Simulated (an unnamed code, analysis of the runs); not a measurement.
# Scatterers in a linear Sn chain, part 5 of 5

Wanted: T(E), conductance and thermopower of the chain with each of a few defects.

unnamed code; DFT PBE, plane waves, PAW; relaxation of a chain's period (the session's first sound run).

So far, conductance of the junction (G₀): step 5 (the open system, 14 atoms, spin none, defect HH set into the chain) 0.360; step 8 (transmission between the leads, 12 atoms, spin collinear, defect one Sn …) 0.609.

**10. Transmission, 12 atoms, spin none, defect one atom moved sideways, not relaxed**

This step: DFT PBE, plane waves, PAW; transmission of a junction in a chain (unnamed code).

System of this step: linear Sn chain, one atom moved sideways, not relaxed. The cell holds 12 atoms: 12 Sn. Cell: a = 7.500 Å, b = 7.500 Å, c = 33.449 Å, α = 90.0°, β = 90.0°, γ = 90.0°. Regions: held atoms, 8 atoms (8 Sn); free atoms, 4 atoms (4 Sn). Vacuum lies along a and b. The structure's axis is c.

The transmission is computed for this geometry, without spin, unlike the transmission run before.

Contents of input.yaml:

```yaml
crystal:
  lattice:
    - [7.5, 0.0, 0.0]
    - [0.0, 7.5, 0.0]
    - [0.0, 0.0, 33.4493346008]
  atoms:
    - { symbol: Sn, position: [0.5, 0.5, 0.0] }
    - { symbol: Sn, position: [0.5, 0.5, 0.083333333] }
    - { symbol: Sn, position: [0.5, 0.5, 0.166666667] }
    - { symbol: Sn, position: [0.5, 0.5, 0.25] }
    - { symbol: Sn, position: [0.5, 0.5, 0.333333333] }
    - { symbol: Sn, position: [0.5, 0.5, 0.416666667] }
    - { symbol: Sn, position: [0.553333333, 0.5, 0.5] }
    - { symbol: Sn, position: [0.5, 0.5, 0.583333333] }
    - { symbol: Sn, position: [0.5, 0.5, 0.666666667] }
    - { symbol: Sn, position: [0.5, 0.5, 0.75] }
    - { symbol: Sn, position: [0.5, 0.5, 0.833333333] }
    - { symbol: Sn, position: [0.5, 0.5, 0.916666667] }
kpoints:
  mp_grid: { grid: [1, 1, 4] }
scf:
  occupations: { method: fermi_dirac, width: 0.05 }
hamiltonian:
  xc: pbe
output:
  transmission:
    e_range: [-2, 2]
    de: 0.035
    kmesh: [1, 1]
    reduced_basis: true
    leads: [[11, 0]]
  dos: { projected: true, e_range: [-4, 3] }
  write_potential: true
  write_density: true
  volumetric_format: npy
```

The run is started by

```
$ dft run input.yaml --threads 4 --pin off --max-ram 8192MiB --backend cpu --events-out ev --progress --plain --runs-dir out
```

Numbers of over 12 decimals in the logs are rounded to 6 here.

Output:

```text
[...]
Crystal: 12 atoms, lattice volume = 1881.525 Å³
Basis set: ecut = 420 eV, 36807 PW (Γ)
Bands: 101, of which v1, the nominal top of the filled ones, is band 84 counted from 1 (83 counted from 0)
Symmetry: 4 space group operations
[...]
k-points: 3 of 4
[...]
SCF iter   1: F=—  HF=-72274.060100 eV  |F-HF|=—  |Δ(HF+E_count)|=         —  Δρ=1.40e-3  dr2=6.96e-2  ethr=1.77e-3  ⟨swp⟩=6.7  Hψ=1108  notcnv=0
[...]
SCF iter   7: F=-72274.053914 eV  HF=-72274.053914 eV  |F-HF|=5.88e-9  |Δ(HF+E_count)|=   1.07e-8  Δρ=1.19e-6  dr2=4.66e-8  ethr=5.95e-11  ⟨swp⟩=9.0  Hψ=1156  notcnv=0
SCF 1 converged in 7 iterations: F = -72274.053914 eV  dr2 = 4.66e-8
[...]
transmission: 42 of 252 steps passed
transmission: 84 of 252 steps passed
[...]
transmission: 252 of 252 steps passed
[...]
SCF converged after 7 iterations
Free energy (F): -72274.053914 eV
[...]
Internal energy: -72273.924263 eV  (E = F + TS)
E sigma→0 (E₀):  -72273.989088 eV
Entropy (-TS):   -0.129651 eV (-10.804 meV/atom)
Fermi energy:    -1.734730 eV
[...]
--- Band table (eV) ---
  k-point 0: bands = [... 80 lower, -2.3059, -1.9156, -1.9141, -1.9114, -1.8971, -1.2240, -1.2231, -1.2023, ... 13 higher]
  k-point 1: bands = [... 80 lower, -2.1346, -2.0497, -2.0454, -1.7589, -1.7366, -1.4410, -1.4029, -1.0184, ... 13 higher]
  k-point 2: bands = [... 80 lower, -2.1716, -2.1668, -1.7146, -1.7028, -1.5902, -1.5873, -1.5055, -1.4670, ... 13 higher]
--- Transmission ---
  basis      : 497 plane waves across, 42 finite elements along
  points     : 1, standing for a mesh of 1 x 1
[...]
filled         : 6.4 meV over the level at which it is neutral
    channels       : 3.000000e0 a spin
[...]
junction   : crystal 0 to crystal 0, 0.70 to 31.36 Å
    transmission   : 2.979766e0 a spin
[...]
conductance    : 4.1046e14 S/m² at 300 K (4.1046e14 on every other energy)
[...]
resistance     : 1.6371e-5 Ω µm² beyond half of each lead's own
```

Elapsed: 38 s, on 4 threads of AMD EPYC 9B14 (Zen 4), shared host; peak memory 2.4 GiB; 2.3 min of CPU time.

This step gave:

```
energy at zero smearing                                      : -72273.9891 eV
transmission at the energy nearest the Fermi level, one spin : 2.980
step of the lead's Hamiltonian                               : 1 meV
conductance of the junction                                  : 2.980 G₀
```

Table of transmission, one spin by energy, zero at the Fermi level:

```csv
energy (eV),"transmission, one spin"
-2.000,0.993
-1.790,0.993
-1.615,0.992
-1.405,0.990
-1.195,0.986
-0.985,0.974
-0.810,0.893
-0.600,2.81
-0.390,2.92
-0.215,2.96
-0.005,2.98
0.205,2.99
0.415,2.99
0.590,3.00
0.800,3.00
1.010,3.00
1.185,3.00
1.395,2.99
1.605,2.99
1.815,2.98
```

The open channels of the lead, one spin by energy, zero at the Fermi level:

```
energy (eV)  open channels of the lead, one spin
      -2.00                                    1
      -1.90                                    1
      -1.79                                    1
      -1.69                                    1
      -1.58                                    1
      -1.48                                    1
      -1.37                                    1
      -1.23                                    1
      -1.12                                    1
      -1.02                                    1
      -0.92                                    1
      -0.81                                    1
      -0.70                                    3
      -0.60                                    3
      -0.49                                    3
      -0.39                                    3
      -0.28                                    3
      -0.18                                    3
      -0.07                                    3
      -0.01                                    3
       0.07                                    3
       0.17                                    3
       0.28                                    3
       0.38                                    3
       0.48                                    3
       0.59                                    3
       0.69                                    3
       0.80                                    3
       0.91                                    3
       1.01                                    3
       1.11                                    3
       1.22                                    3
       1.36                                    3
       1.47                                    3
       1.57                                    3
       1.68                                    3
       1.78                                    3
       1.89                                    3
       1.99                                    3
```

Projected DOS an atom over height of the atomic layer and energy from the Fermi level. Layers: Sn Sn Sn Sn Sn Sn Sn Sn Sn Sn Sn Sn (hydrogen named only where alone); broadened by a Gaussian of 0.15 eV, since few k-points sample the long cell.

Ten even steps from '_' (0.01 states/eV) to '@' (2.31 states/eV), each cell a mean:
```
--::::--::------::--::::
------------------------
------------==----------
--==--==----==----==--==
========================
========================
++++++++++++++++++++++++
########################
@@@@@@@@@@@@%%@@@@@@@@@@
++++++++++++==++++++++++
........................
________________________
________________________
________________________
________________________
........................
________________________
________________________
________________________
________________________
........................
......______________....
```
Columns: height of the atomic layer (Å) from 0 to 30.7; rows upwards: energy from the Fermi level (eV) from -3.98 to 1.47.

The conductance is 2.98 G₀, with 3 channels a spin open in the lead. The lead's Hamiltonian steps by 1.0 meV, which the program lets pass, though it counts in the error estimate.

**11. Conductance and thermopower from T(E), 12 atoms (run 2)**

This step: Landauer integrals over the computed T(E), interpolated linearly between its energies (analysis of the runs above).

Numbers from this step:

- conductance at 300 K, interpolated from T(E): 2.980 G₀
- thermopower at 300 K: -0.1481 μV/K
- Lorenz number over L0: 0.9991

T(E) held rigid; rough near sharp steps of T(E). The conductance at 300 K by shift of the leads' level:

```
shift of the leads' level (eV)  conductance at 300 K (G₀)
                          -1.6                      0.991
                          -1.4                      0.990
                          -1.2                      0.986
                          -1.0                      0.975
                          -0.8                       1.08
                          -0.6                       2.79
                          -0.4                       2.92
                          -0.2                       2.96
                           0.0                       2.98
                           0.2                       2.99
                           0.4                       2.99
                           0.6                       3.00
                           0.8                       3.00
                           1.0                       3.00
                           1.2                       3.00
                           1.4                       2.99
                           1.6                       2.99
```

T(E) held rigid; rough near sharp steps of T(E). The thermopower at 300 K by shift of the leads' level:

```
shift of the leads' level (eV)  thermopower at 300 K (μV/K)
                          -1.6                       0.0514
                          -1.4                       0.0939
                          -1.2                        0.214
                          -1.0                        0.830
                          -0.8                        -48.5
                          -0.6                        -4.25
                          -0.4                       -0.843
                          -0.2                       -0.328
                           0.0                       -0.148
                           0.2                      -0.0834
                           0.4                      -0.0501
                           0.6                      -0.0240
                           0.8                     -0.00276
                           1.0                       0.0151
                           1.2                       0.0299
                           1.4                        0.102
                           1.6                       0.0627
```

The two levels move by half the bias each and T(E) is held rigid. The current from the zero-bias T(E) by bias:

| bias (V) | current from the zero-bias T(E) (μA) |
| --- | --- |
| 0.000 | 0 |
| 0.100 | 23.1 |
| 0.200 | 46.2 |
| 0.300 | 69.2 |
| 0.400 | 92.3 |
| 0.500 | 115 |
| 0.600 | 138 |
| 0.700 | 161 |
| 0.800 | 184 |
| 0.900 | 207 |
| 1.000 | 230 |
| 1.100 | 253 |
| 1.200 | 275 |
| 1.300 | 297 |
| 1.400 | 319 |
| 1.500 | 339 |
| 1.600 | 356 |
| 1.700 | 371 |
| 1.800 | 386 |
| 1.900 | 402 |
| 2.000 | 417 |

The thermopower is -0.148 μV/K. The Lorenz ratio is 1.00, where the Wiedemann-Franz law gives 1. Moving the level by up to 0.1 eV either way gives -0.22 to -0.11 μV/K.

**12. Summary of results**

```json
{
 "conductance of the perfect wire": "3.00 G₀",
 "conductance, HH set into the chain": "0.360 G₀",
 "thermopower, HH set into the chain": "-0.202 μV/K",
 "conductance, one Sn replaced by Ti": "0.609 G₀ (one error term of 89 %, so a rough value at best)",
 "thermopower, one Sn replaced by Ti": "8.57 μV/K (rough, as the conductance is)",
 "spin polarisation of T at the Fermi level, one Sn replaced by Ti": "42.4 %",
 "conductance, one atom moved sideways, not relaxed": "2.98 G₀",
 "thermopower, one atom moved sideways, not relaxed": "-0.148 μV/K"
}
```

The lowest conductance comes with HH set into the chain (0.360 G₀) and the highest with one atom moved sideways, not relaxed (2.98 G₀). With HH set into the chain, 12 % of the conductance of that run's own lead (3.00 G₀) is left, so it blocks most of the current. With one Sn replaced by Ti, 20 % of the conductance of that run's own lead (3.00 G₀) is left, so it blocks most of the current. With one atom moved sideways, not relaxed, 99 % of the conductance of that run's own lead (3.00 G₀) is left, so it scatters little at the Fermi level. Transport is coherent and elastic here: the atoms are frozen, so scattering by vibrations plays no part. The free region is short: held atoms still bear up to 0.7 eV/Å after a relaxation, and in that cell it isn't centred on the defect. No search over magnetic orders was made; another may lie lower. In 1 run the program finds the step of the lead's Hamiltonian too large, so longer leads may change the transmission. One term of the program's error estimate for a conductance, of a junction or of the perfect wire, reaches 89 % in this session. The lead's cell of one atom keeps the chain straight and evenly spaced; a zigzag or dimerised form may lie lower.

[Logs are printed without paths, hosts, clocks, repeated set-up lines and the standing remarks that a program may print on its own settings, such as how far it seeks lower states.]

[Hosts, paths, dates, database ids (printed as entryN), source tags and the programs' standing remarks are cut or masked in the printed files.]
